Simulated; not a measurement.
## Simulated STM of Ag(110)-(1x2)-P, shortbridge site

Wanted: filled- and empty-state images of Ag(110)-(1x2)-P, shortbridge site.

Main program and level: unnamed code; plane-wave DFT, PBE, built-in PAW, in the first sound run; inputs show where later runs differ.

**1. Set-up**

The cell holds 11 atoms: 10 Ag and 1 P. Cell: a = 8.180 Å, b = 2.892 Å, c = 24.909 Å, α = 90.0°, β = 90.0°, γ = 90.0°. Vacuum lies along c.

**2. Relaxing the slab**

The structure is relaxed first, because levels and dipoles at a surface follow the positions of the outer atoms.

Input file input.yaml:

```yaml
crystal:
  lattice:
    - [8.18, 0.0, 0.0]
    - [0.0, 2.8920667351, 0.0]
    - [0.0, 0.0, 24.9086106999]
  atoms:
    - { symbol: Ag, position: [0.0, 0.0, 0.3412474546] }
    - { symbol: Ag, position: [0.5, 0.0, 0.3412474546] }
    - { symbol: Ag, position: [0.25, 0.5, 0.3993010083] }
    - { symbol: Ag, position: [0.75, 0.5, 0.3993010083] }
    - { symbol: Ag, position: [0.0, 0.0, 0.4573545619] }
    - { symbol: Ag, position: [0.5, 0.0, 0.4573545619] }
    - { symbol: Ag, position: [0.25, 0.5, 0.5154081156] }
    - { symbol: Ag, position: [0.75, 0.5, 0.5154081156] }
    - { symbol: Ag, position: [0.0, 0.0, 0.5734616692] }
    - { symbol: Ag, position: [0.5, 0.0, 0.5734616692] }
    - { symbol: P, position: [0.0, 0.5, 0.6587525454] }
kpoints:
  mp_grid: { grid: [4, 10, 1] }
hamiltonian:
  xc: pbe
scf:
  occupations: { method: fermi_dirac, width: 0.1 }
  convergence: { dr2_threshold: 1.0e-08 }
efield:
  axis: 3
  dipole_correction: true
  ramp_position: 0.97
  ramp_width: 0.06
relax:
  f_tol: 0.015
  max_steps: 90
  constraints: [{ sites: [0, 1, 2, 3] }]
output:
  write_potential: true
  write_density: true
  volumetric_format: npy
```

The run is started by

```bash
$ dft run input.yaml --threads 4 --pin off --max-ram 12288MiB --backend cpu --events-out ev --progress --plain --runs-dir out
```

Numbers of over 12 decimals in the logs are rounded to 6 here.

The log of the run:

```text
Engine: dft, x86_64-unknown-linux-gnu
Pseudopotentials: kind: paw
Pseudopotential: Ag, paw, valence charge 19, recommended cutoff 420 eV (normal), Ag.paw
Pseudopotential: P, paw, valence charge 5, recommended cutoff 420 eV (normal), P.paw
Functional definition: PBE
  parameter kappa = 0.804
  parameter beta = 0.066725
  exchange = pbe_x(kappa = kappa, mu = beta*pi^2/3)
  correlation = pbe_c(beta = beta)
Crystal: 11 atoms, lattice volume = 589.266 Å³
Basis set: ecut = 420 eV, 11501 PW (Γ), exchange–correlation on 120×40×360 points (8 copies of the dense FFT grid, shifted against one another)
Bands: 117, of which v1, the nominal top of the filled ones, is band 98 counted from 1 (97 counted from 0)
Symmetry: 4 space group operations
Space group: Pmm2 (ITA 25), of the structure as read, at distance tolerance 8.4e-5 Å
k-points: 18 of 40
Non-local potential: Ag, projectors of the file, l = 0: 3, l = 1: 2, l = 2: 2, l = 3: 1
Non-local potential: P, projectors of the file, l = 0: 2, l = 1: 2, l = 2: 2
PAW form: soft (Blöchl's): semilocal exchange-correlation on the pseudo side does not see the compensation charge
PAW one-centre angular grid: Ag, 590 points (default); XC on 64 Gauss nodes
PAW one-centre angular grid: P, 110 points (default); XC on 64 Gauss nodes
Initial density: superposition of atomic densities (neutral atoms: chi_scale 0, normalization atom), corrected by the library's trained network
Initial wavefunctions: pseudopotential atomic-orbital guess
Functional: x = pbe(κ = 0.804, μ = 0.219515), c = pbe(β = 0.066725)
SCF iter   1: F=—  HF=-76657.397936 eV  |F-HF|=—  |Δ(HF+E_count)|=         —  Δρ=2.55e-3  dr2=5.46e-1  ethr=1.77e-3  p=-0.125 e·Å  D=-3.85e-2 V/Å  ΔV_dip=0.96 eV  dr2_dipole=1.39e-1  V_vac-E_F(+/−)=5.03/4.07 eV  ⟨swp⟩=7.9  Hψ=9119  notcnv=0  defer=78
efield: sawtooth ramp at fractional position 0.9700 (set: `efield.ramp_position`, or a place that a band, a saddle search or an elastic batch's reference lends), width 0.0600; the density the first Hamiltonian is built on has a dipole p = -0.125 e·Å; the dipole correction subtracts the counter field D = -3.85e-2 V/Å, which shifts the + side's vacuum level by +0.96 eV against the − side's; the planar-averaged density in the ramp window peaks in size at 7.0e-6 e/Å³
preconditioner: auto → LDOS  [metal: Δε(μ)=0.045 eV  Ē_g=8.468 eV  σ=0.100 eV  W_gap=0.11  n_scr=86 (ndim 8)  ℏωp=16.4 eV  f_vac=0.613  D(μ)=4.84/eV (n_scr^D=22)  β→1.0]
SCF iter   2: F=—  HF=-76657.385592 eV  |F-HF|=—  |Δ(HF+E_count)|=   1.23e-2  Δρ=1.03e-3  dr2=7.41e-3  ethr=2.80e-4  p=-0.142 e·Å  D=-4.36e-2 V/Å  ΔV_dip=1.09 eV  dr2_dipole=3.68e-5  V_vac-E_F(+/−)=5.23/4.14 eV  ⟨swp⟩=1.7  Hψ=2485  notcnv=0  defer=115
SCF iter   3: F=—  HF=-76657.386990 eV  |F-HF|=—  |Δ(HF+E_count)|=   1.40e-3  Δρ=9.89e-4  dr2=5.67e-3  ethr=3.80e-6  p=-0.141 e·Å  D=-4.34e-2 V/Å  ΔV_dip=1.08 eV  dr2_dipole=1.18e-4  V_vac-E_F(+/−)=5.22/4.14 eV  ⟨swp⟩=2.4  Hψ=3896  notcnv=0  defer=115
SCF iter   4: F=—  HF=-76657.385646 eV  |F-HF|=—  |Δ(HF+E_count)|=   1.34e-3  Δρ=2.39e-4  dr2=3.14e-4  ethr=2.91e-6  p=-0.142 e·Å  D=-4.37e-2 V/Å  ΔV_dip=1.09 eV  dr2_dipole=1.25e-6  V_vac-E_F(+/−)=5.23/4.15 eV  ⟨swp⟩=2.1  Hψ=3792  notcnv=0  defer=115
SCF iter   5: F=—  HF=-76657.385569 eV  |F-HF|=—  |Δ(HF+E_count)|=   7.63e-5  Δρ=4.26e-5  dr2=1.23e-5  ethr=1.61e-7  p=-0.142 e·Å  D=-4.37e-2 V/Å  ΔV_dip=1.09 eV  dr2_dipole=1.18e-7  V_vac-E_F(+/−)=5.24/4.15 eV  ⟨swp⟩=3.3  Hψ=3987  notcnv=0  defer=115
SCF iter   6: F=—  HF=-76657.385362 eV  |F-HF|=—  |Δ(HF+E_count)|=   2.08e-4  Δρ=1.61e-5  dr2=2.24e-6  ethr=6.33e-9  p=-0.142 e·Å  D=-4.37e-2 V/Å  ΔV_dip=1.09 eV  dr2_dipole=7.57e-8  V_vac-E_F(+/−)=5.24/4.15 eV  ⟨swp⟩=2.3  Hψ=3690  notcnv=0  defer=115
SCF iter   7: F=—  HF=-76657.385363 eV  |F-HF|=—  |Δ(HF+E_count)|=   1.02e-6  Δρ=4.72e-6  dr2=2.21e-7  ethr=1.15e-9  p=-0.142 e·Å  D=-4.37e-2 V/Å  ΔV_dip=1.09 eV  dr2_dipole=1.14e-8  V_vac-E_F(+/−)=5.24/4.15 eV  ⟨swp⟩=2.1  Hψ=3620  notcnv=0  defer=115
SCF iter   8: F=—  HF=-76657.385363 eV  |F-HF|=—  |Δ(HF+E_count)|=   9.75e-8  Δρ=2.42e-6  dr2=3.66e-8  ethr=1.13e-10  p=-0.142 e·Å  D=-4.37e-2 V/Å  ΔV_dip=1.09 eV  dr2_dipole=4.30e-10  V_vac-E_F(+/−)=5.24/4.15 eV  ⟨swp⟩=2.1  Hψ=3398  notcnv=0  defer=115
SCF iter   9: F=-76657.385363 eV  HF=-76657.385363 eV  |F-HF|=1.33e-8  |Δ(HF+E_count)|=   1.40e-8  Δρ=6.49e-7  dr2=3.43e-9  ethr=5.13e-12  p=-0.142 e·Å  D=-4.37e-2 V/Å  ΔV_dip=1.09 eV  dr2_dipole=4.82e-12  V_vac-E_F(+/−)=5.24/4.15 eV  ⟨swp⟩=9.1  Hψ=13421  notcnv=0
SCF 1 converged in 9 iterations: F = -76657.385363 eV  dr2 = 3.43e-9
  greatest PAW one-centre occupation: 1.000 electrons in one spin orbital (limit 2), on the Ag atom at site 8 (counted from 0), in its partial waves of l = 0
relax step   1: F+E_penalty+E_count = -76657.38536266 eV  Δ(F+E_penalty+E_count) = +0.000e0 eV  max|allowed force component| = 6.557e-1 eV/Å  Δτ_max = 0.0000 Å  (9 SCF iters, accepted)
Initial density: handed on by an earlier stage of this run
Initial wavefunctions: those handed on with the density
iter 1 solved again at ethr=6.77e-5 eV; its pass at ethr=3.10e-3 eV (dr2=1.32e-1 eV) is discarded
SCF iter   1: F=—  HF=-76657.478697 eV  |F-HF|=—  |Δ(HF+E_count)|=         —  Δρ=4.46e-3  dr2=1.24e-1  ethr=6.77e-5  p=-0.142 e·Å  D=-4.37e-2 V/Å  ΔV_dip=1.09 eV  dr2_dipole=5.15e-3  V_vac-E_F(+/−)=5.24/4.15 eV  ⟨swp⟩=2.1  Hψ=8735  notcnv=0  defer=97
efield: sawtooth ramp at fractional position 0.9700 (set: `efield.ramp_position`, or a place that a band, a saddle search or an elastic batch's reference lends), width 0.0600; the density the first Hamiltonian is built on has a dipole p = -0.142 e·Å; the dipole correction subtracts the counter field D = -4.37e-2 V/Å, which shifts the + side's vacuum level by +1.09 eV against the − side's; the planar-averaged density in the ramp window peaks in size at 1.4e-6 e/Å³
preconditioner: auto → LDOS  [metal: Δε(μ)=0.021 eV  Ē_g=8.464 eV  σ=0.100 eV  W_gap=0.05  n_scr=86 (ndim 8)  ℏωp=16.4 eV  f_vac=0.609  D(μ)=5.11/eV (n_scr^D=22)  β→1.0]
SCF iter   2: F=—  HF=-76657.466046 eV  |F-HF|=—  |Δ(HF+E_count)|=   1.27e-2  Δρ=2.98e-3  dr2=1.14e-1  ethr=6.34e-5  p=-0.137 e·Å  D=-4.21e-2 V/Å  ΔV_dip=1.05 eV  dr2_dipole=2.08e-2  V_vac-E_F(+/−)=5.23/4.18 eV  ⟨swp⟩=2.1  Hψ=3743  notcnv=0  defer=97
SCF iter   3: F=—  HF=-76657.446669 eV  |F-HF|=—  |Δ(HF+E_count)|=   1.94e-2  Δρ=4.63e-4  dr2=3.42e-3  ethr=5.86e-5  p=-0.139 e·Å  D=-4.26e-2 V/Å  ΔV_dip=1.06 eV  dr2_dipole=7.19e-4  V_vac-E_F(+/−)=5.23/4.17 eV  ⟨swp⟩=2.0  Hψ=3669  notcnv=0  defer=97
[...]
SCF iter   6: F=—  HF=-76657.452270 eV  |F-HF|=—  |Δ(HF+E_count)|=   2.47e-4  Δρ=5.71e-6  dr2=2.22e-7  ethr=3.01e-9  p=-0.138 e·Å  D=-4.24e-2 V/Å  ΔV_dip=1.06 eV  dr2_dipole=1.77e-9  V_vac-E_F(+/−)=5.23/4.17 eV  ⟨swp⟩=2.0  Hψ=3664  notcnv=0  defer=143
SCF iter   7: F=—  HF=-76657.452271 eV  |F-HF|=—  |Δ(HF+E_count)|=   1.80e-7  Δρ=2.27e-6  dr2=5.16e-8  ethr=1.14e-10  p=-0.138 e·Å  D=-4.24e-2 V/Å  ΔV_dip=1.06 eV  dr2_dipole=5.24e-9  V_vac-E_F(+/−)=5.23/4.17 eV  ⟨swp⟩=2.3  Hψ=3635  notcnv=0  defer=143
SCF iter   8: F=-76657.452271 eV  HF=-76657.452271 eV  |F-HF|=5.30e-9  |Δ(HF+E_count)|=   4.93e-8  Δρ=1.03e-6  dr2=8.44e-9  ethr=5.13e-12  p=-0.138 e·Å  D=-4.24e-2 V/Å  ΔV_dip=1.06 eV  dr2_dipole=6.32e-10  V_vac-E_F(+/−)=5.23/4.17 eV  ⟨swp⟩=7.3  Hψ=13653  notcnv=0
SCF 3 converged in 8 iterations: F = -76657.452271 eV  dr2 = 8.44e-9
  greatest PAW one-centre occupation: 1.001 electrons in one spin orbital (limit 2), on the Ag atom at site 8 (counted from 0), in its partial waves of l = 0
relax step   3: F+E_penalty+E_count = -76657.45227071 eV  Δ(F+E_penalty+E_count) = -6.037e-3 eV  max|allowed force component| = 1.997e-2 eV/Å  Δτ_max = 0.0580 Å  (8 SCF iters, accepted)
SCF iter   1: F=—  HF=-76657.452563 eV  |F-HF|=—  |Δ(HF+E_count)|=         —  Δρ=6.78e-5  dr2=2.88e-5  ethr=1.67e-7  p=-0.138 e·Å  D=-4.24e-2 V/Å  ΔV_dip=1.06 eV  dr2_dipole=3.60e-6  V_vac-E_F(+/−)=5.23/4.17 eV  ⟨swp⟩=3.0  Hψ=4963  notcnv=0  defer=143
efield: sawtooth ramp at fractional position 0.9700 (set: `efield.ramp_position`, or a place that a band, a saddle search or an elastic batch's reference lends), width 0.0600; the density the first Hamiltonian is built on has a dipole p = -0.138 e·Å; the dipole correction subtracts the counter field D = -4.24e-2 V/Å, which shifts the + side's vacuum level by +1.06 eV against the − side's; the planar-averaged density in the ramp window peaks in size at 1.4e-6 e/Å³
preconditioner: auto → LDOS  [metal: Δε(μ)=0.023 eV  Ē_g=8.509 eV  σ=0.100 eV  W_gap=0.06  n_scr=86 (ndim 8)  ℏωp=16.4 eV  f_vac=0.611  D(μ)=5.09/eV (n_scr^D=22)  β→1.0]
SCF iter   2: F=—  HF=-76657.452594 eV  |F-HF|=—  |Δ(HF+E_count)|=   3.11e-5  Δρ=4.74e-5  dr2=1.65e-5  ethr=1.48e-8  p=-0.138 e·Å  D=-4.24e-2 V/Å  ΔV_dip=1.06 eV  dr2_dipole=4.97e-7  V_vac-E_F(+/−)=5.23/4.17 eV  ⟨swp⟩=2.3  Hψ=4038  notcnv=0  defer=143
SCF iter   3: F=—  HF=-76657.452329 eV  |F-HF|=—  |Δ(HF+E_count)|=   2.65e-4  Δρ=1.02e-5  dr2=7.29e-7  ethr=8.48e-9  p=-0.138 e·Å  D=-4.24e-2 V/Å  ΔV_dip=1.06 eV  dr2_dipole=3.65e-8  V_vac-E_F(+/−)=5.23/4.17 eV  ⟨swp⟩=2.0  Hψ=3496  notcnv=0  defer=143
SCF iter   4: F=—  HF=-76657.452329 eV  |F-HF|=—  |Δ(HF+E_count)|=   4.85e-8  Δρ=6.07e-6  dr2=2.25e-7  ethr=3.74e-10  p=-0.138 e·Å  D=-4.24e-2 V/Å  ΔV_dip=1.06 eV  dr2_dipole=6.91e-9  V_vac-E_F(+/−)=5.23/4.17 eV  ⟨swp⟩=3.0  Hψ=4017  notcnv=0  defer=143
SCF iter   5: F=—  HF=-76657.452329 eV  |F-HF|=—  |Δ(HF+E_count)|=   1.84e-8  Δρ=8.53e-7  dr2=1.12e-8  ethr=1.15e-10  p=-0.138 e·Å  D=-4.24e-2 V/Å  ΔV_dip=1.06 eV  dr2_dipole=9.33e-10  V_vac-E_F(+/−)=5.23/4.17 eV  ⟨swp⟩=2.1  Hψ=3578  notcnv=0  defer=143
SCF iter   6: F=-76657.452329 eV  HF=-76657.452329 eV  |F-HF|=3.71e-9  |Δ(HF+E_count)|=   2.22e-8  Δρ=4.74e-7  dr2=1.29e-9  ethr=5.13e-12  p=-0.138 e·Å  D=-4.24e-2 V/Å  ΔV_dip=1.06 eV  dr2_dipole=5.02e-11  V_vac-E_F(+/−)=5.23/4.17 eV  ⟨swp⟩=8.6  Hψ=12494  notcnv=0
SCF 4 converged in 6 iterations: F = -76657.452329 eV  dr2 = 1.29e-9
relax step   4: F+E_penalty+E_count = -76657.45232876 eV  Δ(F+E_penalty+E_count) = -5.805e-5 eV  max|allowed force component| = 1.295e-3 eV/Å  Δτ_max = 0.0050 Å  (6 SCF iters, accepted)
NSCF: frozen V_eff on 18 k-points
the band table was solved once a step of the walk had ended and its energy, with any forces and stress, was formed, with the checks that follow a solve (11174 applications of the Hamiltonian). They found nothing against the state; the energy, forces and stress were not computed again (output.eigenvalues in the input reference)
WARN: The output density's exchange-correlation potential varies sharply where the density is thin. Do not read a vacuum level from v_tot or v_xc, or from such a field of the output density. On a cell that repeats whose density bears no net charge and no dipole along the vacuum's axis use v_es (v_loc + v_h of the components); under efield.dipole_correction with no amplitude use v_es + v_field, which holds any externa [...]
SCF converged after 6 iterations
Free energy (F): -76657.452329 eV
Harris-Foulkes:  -76657.452329 eV  (|F-HF|=3.71e-9)
Internal energy: -76657.292395 eV  (E = F + TS)
E sigma→0 (E₀):  -76657.372362 eV
Entropy (-TS):   -0.159934 eV (-14.539 meV/atom)
Fermi energy:    2.092861 eV
Dipole field:    D = -0.042406 V/Å  (p = -0.138093 e·Å, saw-weighted, corrected)
Work function:   Φ+ = 5.2277 eV   Φ− = 4.1714 eV
Levels:          The Fermi level and band energies are counted from a zero that moves with the ramp; work functions are not
--- Per-component energies (eV) ---
  E_band       = -5231.315917
  E_kinetic    = 5335.658377
  E_local      = -312021.189345  (includes V_loc(G=0)·N_el)
  E_nonlocal   = 836.097122
  E_hartree    = 153575.975604
  E_xc         = -1902.335213
  E_vxc        = -2398.793002  (∫ρ·V_xc dr)
  E_paw        = -39592.204193  (= ΣΔE_a)
  E_vpaw       = -4127.798200  (= ΣTr[D̂ρ^β])
  E_aug_tail   = 0.003247  (compensation charges beyond the density's cutoff)
  E_efield     = 0.002928  (sawtooth field / dipole correction)
  E_vefield    = -7.246804  (∫n·V_field dr)
  E_ewald      = 117110.699079
  E_smearing   = -0.159934  (= −TS)
  E_closure    = -0.000000  (closes the sum)
  Σ components = -76657.452329   (vs F -76657.452329, Δ=0.00e0)
--- Forces (eV/Å), atoms counted from 1 ---
  atom   1  Ag     0.00000000     0.00000000     0.19110713
  atom   2  Ag     0.00000000     0.00000000     0.12447523
  atom   3  Ag    -0.01902497    -0.00000000    -0.15779029
  atom   4  Ag     0.01902497    -0.00000000    -0.15779029
  atom   5  Ag     0.00000000     0.00000000     0.00129529
  atom   6  Ag     0.00000000     0.00000000     0.00036710
  atom   7  Ag     0.00046583     0.00000000    -0.00068025
  atom   8  Ag    -0.00046583    -0.00000000    -0.00068025
  atom   9  Ag     0.00000000    -0.00000000    -0.00054889
  atom  10  Ag     0.00000000    -0.00000000    -0.00085401
  atom  11  P      0.00000000     0.00000000     0.00110658
  max |Σ_I F_I| component: 7.35e-6 eV/Å
--- Band table (eV; the first three rows and the last of 18) ---
  k-point 0: bands = [... 94 lower, -0.7413, -0.1573, 0.1722, 0.3482, 1.3298, 1.4542, 2.7194, 2.8329, ... 15 higher]
  k-point 1: bands = [... 94 lower, -0.4303, 0.1006, 0.5110, 0.6585, 1.5784, 1.7269, 3.0260, 3.0884, ... 15 higher]
  k-point 2: bands = [... 94 lower, 0.1788, 0.5679, 1.1858, 1.2586, 2.2040, 2.3083, 3.3540, 3.5630, ... 15 higher]
  k-point 17: bands = [... 94 lower, 2.2220, 2.2347, 2.7617, 2.7694, 3.6185, 3.6229, 3.7828, 4.4408, ... 15 higher]
--- Relaxed structure (4 steps of the walk, 4 accepted, 0 SCFs on fresh bases) ---
  F+E_penalty+E_count = -76657.45232876 eV   max|allowed force component| = 1.295e-3 eV/Å
  atoms:
    - { symbol: Ag, position: [0.0, 0.0, 0.3412474546] }
    - { symbol: Ag, position: [0.5, 0.0, 0.3412474546] }
    - { symbol: Ag, position: [0.25, 0.500000, 0.3993010083] }
    - { symbol: Ag, position: [0.75, 0.500000, 0.3993010083] }
    - { symbol: Ag, position: [0.0, 1.6465822263186818e-18, 0.460799] }
    - { symbol: Ag, position: [0.5, 1.076977599474269e-18, 0.459607] }
    - { symbol: Ag, position: [0.250092, 0.500000, 0.519587] }
    - { symbol: Ag, position: [0.749908, 0.500000, 0.519587] }
    - { symbol: Ag, position: [0.0, 2.9027207941350434e-18, 0.579533] }
    - { symbol: Ag, position: [0.5, 1.3666096239157993e-18, 0.576320] }
    - { symbol: P, position: [0.0, 0.500000, 0.659919] }
```

Elapsed: 1.7 min, on 4 threads of Intel Xeon Platinum 8375C at 2.90GHz (Ice Lake), shared host; peak memory 2 GiB; 6.5 min of CPU time.

Step by step:

```tsv
step	energy less that of the first step (eV)	largest force component (eV/Å)
1	0.0000	0.6557
2	-0.0609	0.1683
3	-0.0669	0.0200
4	-0.0670	0.0013
```

Forces are held to the 4 operations that the run works with; a distortion that breaks them can't arise in this run.

The atoms that moved most (Å):

```tsv
atom	dx	dy	dz	length
Ag9	0.000	0.000	0.151	0.151
Ag7	0.001	0.000	0.104	0.104
Ag8	-0.001	0.000	0.104	0.104
Ag5	0.000	0.000	0.086	0.086
Ag10	0.000	0.000	0.071	0.071
Ag6	0.000	0.000	0.056	0.056
P11	0.000	0.000	0.029	0.029
```

Numbers from this step:

* energy at zero smearing: -76657.3724 eV
* work function, upper face: 5.228 eV
* work function, lower face: 4.171 eV
* dipole along the normal: -0.1381 e·Å
* step between the vacuum levels: 1.056 eV

The relaxation took 4 steps and lowered the energy by 0.067 eV; the largest force on the free atoms ends at 0.0013 eV/Å.

The work function of the upper face is 5.23 eV.

(Part 1 of 4 ends here.)

[Logs are printed without paths, hosts, clocks, repeated set-up lines and the standing remarks that a program may print on its own settings, such as how far it seeks lower states.]

[Hosts, paths, dates, database ids (printed as entryN), source tags and the programs' standing remarks are cut or masked in the printed files.]
